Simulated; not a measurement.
# Screened interactions in TiO2 (1T sheet), part 2 of 3

Aim: U, U′ and J for the Ti t2g shell of TiO2 (1T sheet).

Non-magnetic PBEsol, then constrained RPA, plane waves, PAW.

So far. Step 2 (PBEsol bands and orbital weights): The gap is indirect, with the least direct gap 0.15 eV higher. Step 3 (Constrained RPA: Ti t2g, bands c1 to c3, 6×6×1 mesh …): On the Ti t2g shell, screening brings the on-site interaction from 15.7 eV down to U = 4.45 eV.

### 4. Constrained RPA: Ti d, bands c1 to c5, 6×6×1 mesh, medium accuracy

Level of this step: constrained RPA on PBEsol, plane waves, PAW.

Contents of input.yaml:

```yaml
crystal:
  lattice:
    - [0.0, 2.09137649, 2.09137649]
    - [2.09137649, -2.09137649, 0.0]
    - [16.48760825, 16.48760825, -16.48760825]
  atoms:
    - { symbol: Ti, position: [0.0, 0.0, 0.3217853089] }
    - { symbol: O, position: [0.3333333333, 0.6666666667, 0.3554249947] }
    - { symbol: O, position: [0.6666666667, 0.3333333333, 0.2881456232] }
  periodic: [true, true, false]
kpoints:
  mp_grid: { grid: [12, 12, 1] }
hamiltonian:
  xc: pbesol
scf:
  occupations: { method: gaussian, width: 0.08 }
  n_extra_bands: 19
  max_iter: 150
  lower_state_search: "off"
output:
  crpa:
    kmesh: [6, 6, 1]
    target_bands: [c1, c5]
    projections: [{ species: Ti, l: d, shell: 3 }]
  local_orbitals:
    kmesh: [12, 12, 1]
    orbitals: [{ species: Ti, l: d, shell: 3 }]
    window: { bands: [c1, c5] }
    seedname: lo
```

Launch:

```console
$ dft run input.yaml --threads 4 --pin off --max-ram 14745MiB --backend cpu --events-out ev --progress --plain --runs-dir out
```

Numbers of over 12 decimals in the logs are rounded to 6 here.

Log:

```text
[...]
Crystal: 3 atoms, lattice volume = 216.343 Å³
Basis set: ecut = 420 eV, 4151 PW (Γ)
Bands: 31, of which v1, the nominal top of the filled ones, is band 12 counted from 1 (11 counted from 0)
Symmetry: 12 space group operations
[...]
k-points: 19 of 144
[...]
SCF iter   1: F=—  HF=-3599.433098 eV  |F-HF|=—  |Δ(HF+E_count)|=         —  Δρ=7.34e-3  dr2=1.01e-1  ethr=1.77e-3  ⟨swp⟩=9.6  Hψ=3983  notcnv=0  defer=138
[...]
SCF iter   8: F=-3599.413443 eV  HF=-3599.413443 eV  |F-HF|=2.96e-8  |Δ(HF+E_count)|=   8.81e-7  Δρ=5.22e-6  dr2=4.08e-8  ethr=4.17e-10  ⟨swp⟩=20.3  Hψ=6150  notcnv=0
SCF 1 converged in 8 iterations: F = -3599.413443 eV  dr2 = 4.08e-8
[...]
cRPA screening: q 1/36
cRPA screening: q 2/36
cRPA screening: q 8/36 (q-point 3)
cRPA screening: q 14/36 (q-point 4)
cRPA screening: q 17/36 (q-point 8)
cRPA screening: q 23/36 (q-point 9)
cRPA screening: q 35/36 (q-point 15)
SCF converged after 8 iterations
Free energy (F): -3599.413443 eV
[...]
Internal energy: -3599.413443 eV  (E = F + TS)
E sigma→0 (E₀):  -3599.413443 eV
Fermi energy:    -6.967571 eV
[...]
--- Band table (eV; the first three rows and the last of 19) ---
  k-point 0: bands = [... 8 lower, -12.0771, -9.0471, -8.5112, -8.5112, -5.5685, -5.5685, -3.7654, -1.1840 (-1.1840°), ... 15 higher]
  k-point 1: bands = [... 8 lower, -12.0012, -8.9619, -8.8094, -8.6748, -5.4649, -5.3904, -3.7923, -1.4521 (-1.4521°), ... 15 higher]
  k-point 2: bands = [... 8 lower, -11.7503, -9.7255, -9.0285, -8.5540, -5.2923, -5.0083, -3.8844, -1.9168, ... 15 higher]
  k-point 18: bands = [... 8 lower, -11.1868, -9.8371, -9.8371, -9.4373, -5.3320, -4.2187, -4.2187, -1.7604, ... 15 higher]
  ° read free of the cell's end (the report's vacuum.weakly_bound_levels)
[...]
χ-basis size per q: N_G = 763..798
[...]
Site 0, 3D, 5 of 5 d orbitals (Wannier functions 1, 2, 3, 4, 5; wannier90's mr 1, 2, 3, 4, 5):
      screened: U = 4.4981 eV, U' = 3.6846 eV, J = 0.3874 eV
      screened d-shell averages: U_bar = F0 = 3.8473 eV, J_bar = 0.5501 eV
      screened, to within: U = 7.6e-3 eV, U' = 7.5e-3 eV, J = 5.4e-4 eV
      screened d-shell averages, to within: U_bar = 6.6e-3 eV, J_bar = 7.8e-4 eV
      bare: V = 15.8894 eV, V' = 14.7672 eV, J = 0.5182 eV
      bare d-shell averages: V_bar = F0 = 14.9916 eV, J_bar = 0.7427 eV
[...]
```

It took 76 s on 4 threads of Arm Neoverse V1, shared host; peak memory 1.4 GiB.

This step gave:

- U: 4.498 eV
- U prime (inter-orbital): 3.685 eV
- J: 0.3874 eV
- bare V: 15.89 eV
- bare J: 0.5182 eV
- stated bound on U: 0.007518 eV
- U over bare V: 0.2831
- electrons in the window: 0
- head of the constrained inverse dielectric matrix: 0.6698
- least eigenvalue of the projection's overlap: 0.5915
- target functions: 5
- bands in the sums: 34
- r.m.s. miss of the model bands: 3.63e-4 eV
- width of the target bands: 4.385 eV
- weight of the projected orbitals in the window: 0.7554

On the Ti d shell, screening brings the on-site interaction from 15.9 eV down to U = 4.50 eV.

Kanamori averages over each shell's functions. Crpa shells, by row:

| site | element | shell | orbitals | U (eV) | U' (eV) | J (eV) | bare V (eV) | bare V' (eV) | bare J (eV) | bound on U (eV) |
| --- | --- | --- | --- | --- | --- | --- | --- | --- | --- | --- |
| 1 | Ti | 3D | 5 | 4.498 | 3.685 | 0.3874 | 15.89 | 14.77 | 0.5182 | 0.007518 |

Density-density elements U_iijj, eV. U matrix, by row:

| orbital | Ti1 dz2 | Ti1 dxz | Ti1 dyz | Ti1 dx2-y2 | Ti1 dxy |
| --- | --- | --- | --- | --- | --- |
| Ti1 dz2 | 4.425 | 3.819 | 3.819 | 3.506 | 3.525 |
| Ti1 dxz | 3.819 | 4.547 | 3.671 | 3.623 | 3.671 |
| Ti1 dyz | 3.819 | 3.671 | 4.547 | 3.623 | 3.671 |
| Ti1 dx2-y2 | 3.506 | 3.623 | 3.623 | 4.425 | 3.917 |
| Ti1 dxy | 3.525 | 3.671 | 3.671 | 3.917 | 4.547 |

Exchange elements U_ijji, eV. J matrix, by row:

| orbital | Ti1 dz2 | Ti1 dxz | Ti1 dyz | Ti1 dx2-y2 | Ti1 dxy |
| --- | --- | --- | --- | --- | --- |
| Ti1 dz2 | - | 0.312 | 0.312 | 0.459 | 0.442 |
| Ti1 dxz | 0.312 | - | 0.427 | 0.399 | 0.427 |
| Ti1 dyz | 0.312 | 0.427 | - | 0.399 | 0.427 |
| Ti1 dx2-y2 | 0.459 | 0.399 | 0.399 | - | 0.268 |
| Ti1 dxy | 0.442 | 0.427 | 0.427 | 0.268 | - |

Projected local orbitals of the target window. The electronic bands at the labelled points (eV, zero at the Fermi level; # counts the bands kept):

| point | #1 | #2 | #3 | #4 |
| --- | --- | --- | --- | --- |
| Γ | 1.40 | 1.40 | 3.20 | 5.78 |
| halfway | 1.79 | 2.30 | 2.92 | 4.79 |
| M | 1.65 | 2.51 | 2.59 | 5.28 |
| halfway | 1.73 | 2.59 | 2.66 | 5.27 |
| K | 1.64 | 2.75 | 2.75 | 5.21 |
| halfway | 2.13 | 2.26 | 2.80 | 4.95 |
| Γ | 1.40 | 1.40 | 3.20 | 5.78 |

The same for Kohn-Sham, solved directly:

| point | #1 | #2 | #3 | #4 |
| --- | --- | --- | --- | --- |
| Γ | 1.40 | 1.40 | 3.20 | 5.78 |
| M | 1.65 | 2.51 | 2.59 | 5.28 |
| K | 1.64 | 2.75 | 2.75 | 5.21 |
| Γ | 1.40 | 1.40 | 3.20 | 5.78 |

The first set of electronic bands as a text plot (rows in eV, shown from 1.4 to 5.1 only):

```
    5.1 |     **        **                     *****     **
    4.9 |       **    **                            *****
    4.7 |         ****
    4.6 |
    4.4 |
    4.3 |
    4.1 |
    4.0 |
    3.8 |
    3.7 |
    3.5 |
    3.3 |
    3.2 |*****                                             ******
    3.0 |     ****                                       **
    2.9 |         ****                                ***
    2.7 |             **           ************     **
    2.6 |             ***************        *******
    2.4 |           **                            **
    2.3 |         **                                **
    2.1 |       **                                *******
    1.9 |     **                               ***       **
    1.8 |       **********        ***        **          **
    1.6 |   ****          ********   ********              **
    1.5 |*****                                               ****
         Γ                   M           K                      Γ
```

Onsite levels, by row:

| orbital | level less Fermi level (eV) |
| --- | --- |
| Ti1 dz2 | 5.153 |
| Ti1 dxz | 2.402 |
| Ti1 dyz | 2.402 |
| Ti1 dx2-y2 | 5.153 |
| Ti1 dxy | 2.402 |

Largest distinct elements between sites. Hoppings, by row:

| from | to | cell | distance (Å) | t (eV) |
| --- | --- | --- | --- | --- |
| Ti1 dxy | Ti1 dz2 | 0 1 0 | 2.958 | 0.3009 |
| Ti1 dx2-y2 | Ti1 dxz | -1 -1 0 | 2.958 | 0.2606 |
| Ti1 dxz | Ti1 dz2 | 1 1 0 | 2.958 | 0.1505 |
| Ti1 dxy | Ti1 dyz | -1 -1 0 | 2.958 | -0.1263 |
| Ti1 dxz | Ti1 dxz | 1 1 0 | 2.958 | -0.0989 |
| Ti1 dx2-y2 | Ti1 dx2-y2 | 0 -2 0 | 5.915 | 0.0985 |
| Ti1 dz2 | Ti1 dz2 | 0 -1 0 | 2.958 | -0.0965 |
| Ti1 dz2 | Ti1 dx2-y2 | 1 0 0 | 2.958 | 0.0707 |
| Ti1 dxz | Ti1 dxy | 0 1 0 | 2.958 | -0.0701 |
| Ti1 dx2-y2 | Ti1 dx2-y2 | 0 1 0 | 2.958 | 0.0667 |
| Ti1 dz2 | Ti1 dz2 | 2 0 0 | 5.915 | 0.0637 |
| Ti1 dz2 | Ti1 dx2-y2 | -2 0 0 | 5.915 | 0.0602 |

### 5. Constrained RPA: Ti t2g + anion p, bands v6 to c3, 6×6×1 mesh, medium accuracy

input.yaml, the sections that differ from step 4:

```yaml
output:
  crpa:
    kmesh: [6, 6, 1]
    target_bands: [v6, c3]
    projections:
      - { species: Ti, l: d, shell: 3, orbitals: [dxz, dyz, dxy] }
      - { species: O, l: p, shell: 2 }
  local_orbitals:
    kmesh: [12, 12, 1]
    orbitals:
      - { species: Ti, l: d, shell: 3, orbitals: [dxz, dyz, dxy] }
      - { species: O, l: p, shell: 2 }
    window: { bands: [v6, c3] }
    seedname: lo
# crystal, kpoints, hamiltonian, scf: as in step 4
```

Log:

```text
[...]
Crystal: 3 atoms, lattice volume = 216.343 Å³
Basis set: ecut = 420 eV, 4151 PW (Γ)
Bands: 31, of which v1, the nominal top of the filled ones, is band 12 counted from 1 (11 counted from 0)
Symmetry: 12 space group operations
[...]
k-points: 19 of 144
[...]
SCF iter   1: F=—  HF=-3599.433098 eV  |F-HF|=—  |Δ(HF+E_count)|=         —  Δρ=7.34e-3  dr2=1.01e-1  ethr=1.77e-3  ⟨swp⟩=9.6  Hψ=3983  notcnv=0  defer=138
[...]
SCF iter   8: F=-3599.413443 eV  HF=-3599.413443 eV  |F-HF|=2.96e-8  |Δ(HF+E_count)|=   8.81e-7  Δρ=5.22e-6  dr2=4.08e-8  ethr=4.17e-10  ⟨swp⟩=20.3  Hψ=6150  notcnv=0
SCF 1 converged in 8 iterations: F = -3599.413443 eV  dr2 = 4.08e-8
[...]
cRPA screening: q 1/36
cRPA screening: q 2/36
cRPA screening: q 6/36 (q-point 3)
cRPA screening: q 10/36 (q-point 4)
cRPA screening: q 12/36 (q-point 8)
cRPA screening: q 14/36 (q-point 9)
cRPA screening: q 18/36 (q-point 10)
cRPA screening: q 22/36 (q-point 11)
cRPA screening: q 26/36 (q-point 12)
cRPA screening: q 28/36 (q-point 15)
cRPA screening: q 30/36 (q-point 16)
cRPA screening: q 34/36 (q-point 17)
cRPA screening: q 36/36 (q-point 22)
SCF converged after 8 iterations
Free energy (F): -3599.413443 eV
[...]
Internal energy: -3599.413443 eV  (E = F + TS)
E sigma→0 (E₀):  -3599.413443 eV
Fermi energy:    -6.967571 eV
[...]
--- Band table (eV; the first three rows and the last of 19) ---
  k-point 0: bands = [... 8 lower, -12.0771, -9.0471, -8.5112, -8.5112, -5.5685, -5.5685, -3.7654, -1.1840 (-1.1840°), ... 15 higher]
  k-point 1: bands = [... 8 lower, -12.0012, -8.9619, -8.8094, -8.6748, -5.4649, -5.3904, -3.7923, -1.4521 (-1.4521°), ... 15 higher]
  k-point 2: bands = [... 8 lower, -11.7503, -9.7255, -9.0285, -8.5540, -5.2923, -5.0083, -3.8844, -1.9168, ... 15 higher]
  k-point 18: bands = [... 8 lower, -11.1868, -9.8371, -9.8371, -9.4373, -5.3320, -4.2187, -4.2187, -1.7604, ... 15 higher]
  ° read free of the cell's end (the report's vacuum.weakly_bound_levels)
[...]
χ-basis size per q: N_G = 763..798
[...]
Each shell's averages of U are screened by what lies outside the whole window alone: parameters of one model of all the shells.
    Site 0, 3D, 3 of 5 d orbitals (Wannier functions 1, 2, 3; wannier90's mr 2, 3, 5):
      screened: U = 8.1058 eV, U' = 6.9918 eV, J = 0.5560 eV
      screened, to within: U = 1.9e-2 eV, U' = 1.9e-2 eV, J = 8.2e-4 eV
      bare: V = 18.1772 eV, V' = 16.7947 eV, J = 0.6908 eV
    Site 1, 2P, 3 of 3 p orbitals (Wannier functions 4, 5, 6; wannier90's mr 1, 2, 3):
      screened: U = 8.1745 eV, U' = 6.7380 eV, J = 0.6798 eV
      screened, to within: U = 3.1e-2 eV, U' = 3.1e-2 eV, J = 1.2e-3 eV
      bare: V = 18.5612 eV, V' = 16.6678 eV, J = 0.8934 eV
    Site 2, 2P, 3 of 3 p orbitals (Wannier functions 7, 8, 9; wannier90's mr 1, 2, 3):
      screened: U = 8.1745 eV, U' = 6.7380 eV, J = 0.6798 eV
      screened, to within: U = 3.1e-2 eV, U' = 3.1e-2 eV, J = 1.2e-3 eV
      bare: V = 18.5612 eV, V' = 16.6678 eV, J = 0.8934 eV
[...]
```

Elapsed: 2.8 min, on 4 threads; peak memory 1.4 GiB; 11 min of CPU time.

This step gave:

| Item | Value |
| --- | --- |
| U | 8.106 eV |
| U prime (inter-orbital) | 6.992 eV |
| J | 0.5560 eV |
| bare V | 18.18 eV |
| bare J | 0.6908 eV |
| stated bound on U | 0.01838 eV |
| U over bare V | 0.4459 |
| electrons in the window | 12 |
| head of the constrained inverse dielectric matrix | 0.8146 |
| least eigenvalue of the projection's overlap | 0.5609 |
| target functions | 9 |
| bands in the sums | 30 |
| r.m.s. miss of the model bands | 3.01e-5 eV |
| width of the target bands | 9.228 eV |
| weight of the projected orbitals in the window | 0.9655 |

On the Ti t2g shell, screening brings the on-site interaction from 18.2 eV down to U = 8.11 eV.

Kanamori averages over each shell's functions. Crpa shells, by row:

| site | element | shell | orbitals | U (eV) | U' (eV) | J (eV) | bare V (eV) | bare V' (eV) | bare J (eV) | bound on U (eV) |
| --- | --- | --- | --- | --- | --- | --- | --- | --- | --- | --- |
| 1 | Ti | 3D | 3 | 8.106 | 6.992 | 0.556 | 18.18 | 16.79 | 0.6908 | 0.01838 |
| 2 | O | 2P | 3 | 8.174 | 6.738 | 0.6798 | 18.56 | 16.67 | 0.8934 | 0.03029 |
| 3 | O | 2P | 3 | 8.174 | 6.738 | 0.6798 | 18.56 | 16.67 | 0.8934 | 0.03029 |

Density-density elements U_iijj, eV. U matrix, by row:

| orbital | Ti1 dxz | Ti1 dyz | Ti1 dxy | O2 pz | O2 px | O2 py | O3 pz | O3 px | O3 py |
| --- | --- | --- | --- | --- | --- | --- | --- | --- | --- |
| Ti1 dxz | 8.106 | 6.992 | 6.992 | 3.719 | 4.349 | 3.67 | 4.349 | 3.719 | 3.67 |
| Ti1 dyz | 6.992 | 8.106 | 6.992 | 3.496 | 4.055 | 3.496 | 4.349 | 3.67 | 3.719 |
| Ti1 dxy | 6.992 | 6.992 | 8.106 | 3.67 | 4.349 | 3.719 | 4.055 | 3.496 | 3.496 |
| O2 pz | 3.719 | 3.496 | 3.67 | 8.174 | 6.738 | 6.738 | 3.251 | 3.336 | 3.099 |
| O2 px | 4.349 | 4.055 | 4.349 | 6.738 | 8.174 | 6.738 | 3.336 | 3.251 | 3.099 |
| O2 py | 3.67 | 3.496 | 3.719 | 6.738 | 6.738 | 8.174 | 3.099 | 3.099 | 2.952 |
| O3 pz | 4.349 | 4.349 | 4.055 | 3.251 | 3.336 | 3.099 | 8.174 | 6.738 | 6.738 |
| O3 px | 3.719 | 3.67 | 3.496 | 3.336 | 3.251 | 3.099 | 6.738 | 8.174 | 6.738 |
| O3 py | 3.67 | 3.719 | 3.496 | 3.099 | 3.099 | 2.952 | 6.738 | 6.738 | 8.174 |

Exchange elements U_ijji, eV. J matrix, by row:

| orbital | Ti1 dxz | Ti1 dyz | Ti1 dxy | O2 pz | O2 px | O2 py | O3 pz | O3 px | O3 py |
| --- | --- | --- | --- | --- | --- | --- | --- | --- | --- |
| Ti1 dxz | - | 0.556 | 0.556 | 0.046 | 0.105 | 0.01 | 0.105 | 0.046 | 0.01 |
| Ti1 dyz | 0.556 | - | 0.556 | 0.007 | 0.073 | 0.007 | 0.105 | 0.01 | 0.046 |
| Ti1 dxy | 0.556 | 0.556 | - | 0.01 | 0.105 | 0.046 | 0.073 | 0.007 | 0.007 |
| O2 pz | 0.046 | 0.007 | 0.01 | - | 0.68 | 0.68 | 0.007 | 0.017 | 0.003 |
| O2 px | 0.105 | 0.073 | 0.105 | 0.68 | - | 0.68 | 0.017 | 0.007 | 0.003 |
| O2 py | 0.01 | 0.007 | 0.046 | 0.68 | 0.68 | - | 0.003 | 0.003 | 0.001 |
| O3 pz | 0.105 | 0.105 | 0.073 | 0.007 | 0.017 | 0.003 | - | 0.68 | 0.68 |
| O3 px | 0.046 | 0.01 | 0.007 | 0.017 | 0.007 | 0.003 | 0.68 | - | 0.68 |
| O3 py | 0.01 | 0.046 | 0.007 | 0.003 | 0.003 | 0.001 | 0.68 | 0.68 | - |

Projected local orbitals of the target window. The electronic bands at the labelled points (eV, zero at the Fermi level; v1 is the highest filled band, c1 the lowest empty one):

| point | v4 | v3 | v2 | v1 | c1 | c2 | c3 |
| --- | --- | --- | --- | --- | --- | --- | --- |
| Γ | -5.11 | -2.08 | -1.54 | -1.54 | 1.40 | 1.40 | 3.20 |
| halfway | -4.46 | -3.50 | -2.39 | -1.43 | 1.79 | 2.30 | 2.92 |
| M | -3.99 | -3.15 | -2.58 | -2.06 | 1.65 | 2.51 | 2.59 |
| halfway | -3.42 | -3.38 | -2.92 | -2.15 | 1.73 | 2.59 | 2.66 |
| K | -4.22 | -2.87 | -2.87 | -2.47 | 1.64 | 2.75 | 2.75 |
| halfway | -4.31 | -3.36 | -2.92 | -1.40 | 2.13 | 2.26 | 2.80 |
| Γ | -5.11 | -2.08 | -1.54 | -1.54 | 1.40 | 1.40 | 3.20 |

The same for Kohn-Sham, solved directly:

| point | v4 | v3 | v2 | v1 | c1 | c2 | c3 |
| --- | --- | --- | --- | --- | --- | --- | --- |
| Γ | -5.11 | -2.08 | -1.54 | -1.54 | 1.40 | 1.40 | 3.20 |
| M | -3.99 | -3.15 | -2.58 | -2.06 | 1.65 | 2.51 | 2.59 |
| K | -4.22 | -2.87 | -2.87 | -2.47 | 1.64 | 2.75 | 2.75 |
| Γ | -5.11 | -2.08 | -1.54 | -1.54 | 1.40 | 1.40 | 3.20 |

The first set of electronic bands as a text plot (rows in eV):

```
    3.0 |+++++++++++                                  +++++++++++
    2.6 |           ++++++++++++++++++++++++++++++++++
    2.2 |       ++++++                            ++++
    1.9 |     ++++++++++++++   +++++++++   +++++++    +++++++
    1.5 |+++++++            +++         +++                ++++++
    1.1 |
    0.7 |
    0.3 |
   -0.1 |
   -0.5 |
   -0.8 |
   -1.2 |                                           *****
   -1.6 |***************                       *****     ********
   -2.0 |*******        ************         **            ******
   -2.4 |       ******              *********            **
   -2.8 |     **      ***********************       *******
   -3.1 |       **      *********** ****   *********  ***
   -3.5 |         ******        *****               **
   -3.9 |                 ******     ***   *********
   -4.3 |         **************        ***         **
   -4.7 |     ******            *****               *******
   -5.1 |*******                     ****************************
   -5.4 |       ********           ***
   -5.8 |               ***********
         Γ                   M           K                      Γ
```

(Continued in part 3 of 3.)

[Paths, hosts, dates, memory and timing lines, banners, echoed tables and standing remarks are left out of the program output.]

[Logs are printed without paths, hosts, clocks, repeated set-up lines and the standing remarks that a program may print on its own settings, such as how far it seeks lower states.]

[Runs of the session that timed out or met a known fault of the program may be left out.]

[Hosts, paths, dates, database ids (printed as entryN), source tags and the programs' standing remarks are cut or masked in the printed files.]
